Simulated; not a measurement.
Planning a GW calculation on ZrS2 (1T monolayer).

The cell holds 3 atoms: 1 Zr and 2 S. Cell: a = 3.611 Å, b = 3.611 Å, c = 28.900 Å, α = 90.0°, β = 90.0°, γ = 120.0°. Vacuum lies along c.

```xyz
3
Lattice="3.6110 0.0000 0.0000 -1.8055 3.1272 0.0000 0.0000 0.0000 28.9000" Properties=species:S:1:pos:R:3
Zr    0.0000    0.0000   14.4500
S     0.0000    2.0848   15.8869
S     1.8055    1.0424   13.0131
```

The structure was relaxed with LDA. The runs that relaxed it are not among those shown. PAW set soft_2, made with PBE.

Runs so far (start LDA, default PAW files, 6×6×1 mesh). Times are wall times on 1 × NVIDIA H100 80GB HBM3 (shared by 6 runs) with 3 threads of AMD EPYC 7R13 (Zen 3), shared host, good to a factor of about two.

| bands summed | cutoff (eV) | gap on the mesh (eV) | time |
| --- | --- | --- | --- |
| 152 | 33 | 2.025 | 11 s |
| 409 | 66 | 2.079 | 21 s |
| 866 | 110 | 2.172 | 43 s |

Q: What should the next rung give, with 1582 bands and screening to 165 eV, and where is the limit?

The error falls about as one over the bands when the cutoff rises with them. A line through the two highest rungs given predicts 2.209 eV; the run gave 2.226 eV, close to it. The two highest rungs put the limit near 2.290 eV, the pair below near 2.255 eV; their difference is a rough measure of what is unsettled in bands and cutoff; the mesh is a separate error.

Gaps are over the mesh's points; an edge off the mesh would be missed. Limits: not at the basis limit; coarse mesh for a sheet; no spin-orbit coupling.

[Paths, hosts, dates, memory and timing lines, banners, echoed tables and standing remarks are left out of the program output.]

[Logs are printed without paths, hosts, clocks, repeated set-up lines and the standing remarks that a program may print on its own settings, such as how far it seeks lower states.]

[Runs of the session that timed out or met a known fault of the program may be left out.]

[Cells called generated may have been cut or substituted from an entry of the Crystallography Open Database or the Materials Project.]

[Hosts, paths, dates, database ids (printed as entryN), source tags and the programs' standing remarks are cut or masked in the printed files.]
